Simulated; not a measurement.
Records of electronic-structure calculations.

```
! title: Simulated STM of Rh(110)-(1x2)-Li, shortbridge site
! method: plane-wave DFT, PBE-D3(BJ), built-in PAW; Tersoff-Hamann images (and 4 further levels or steps)
! program: unnamed code
! settings of one run: cutoff 420 eV, 8×22×1 k-mesh, Fermi-Dirac occupations, smearing width 0.05 eV, surface Rh(110)-(1x2)-Li, shortbridge site, biases (-0.3, -1, -2, 0.3, 1, 2) V, heights (3.5) Å, PAW set soft 2
! cost: 6 runs, 23 min in all on 4 threads of Arm Neoverse V1, shared host (the runs of this entry)
! notes: The program’s warnings: xc potential rough in thin density. The in-plane cell was held at the value typed in, not relaxed. Spin-orbit coupling is left out, which matters for the bands of elements this heavy.
! work function: 2.75 eV
! filled states, sample bias -0.3 V, setpoint the mean density at 3.5 Å: corrugation 1.9 Å, highest over Rh
! filled states, sample bias -1 V, setpoint the mean density at 3.5 Å: corrugation 1.9 Å, highest over Rh
! filled states, sample bias -2 V, setpoint the mean density at 3.5 Å: corrugation 1.7 Å, highest over Rh
! empty states, sample bias +0.3 V, setpoint the mean density at 3.5 Å: corrugation 1.9 Å, highest over Rh
CELL_PARAMETERS angstrom
7.60000 0.00000 0.00000
0.00000 2.68701 0.00000
0.00000 0.00000 24.77747
ATOMIC_POSITIONS crystal
Rh 0.00000 0.00000 0.34305
Rh 0.50000 0.00000 0.34305
Rh 0.25000 0.50000 0.39728
Rh 0.75000 0.50000 0.39728
Rh 0.00000 0.00000 0.44796
Rh 0.50000 0.00000 0.44961
Rh 0.24854 0.50000 0.50787
Rh 0.75146 0.50000 0.50787
Rh 0.00000 0.00000 0.55595
Rh 0.50000 0.00000 0.55536
Li 0.00000 0.50000 0.63888
```

[Logs are printed without paths, hosts, clocks, repeated set-up lines and the standing remarks that a program may print on its own settings, such as how far it seeks lower states.]

[Hosts, paths, dates, database ids (printed as entryN), source tags and the programs' standing remarks are cut or masked in the printed files.]
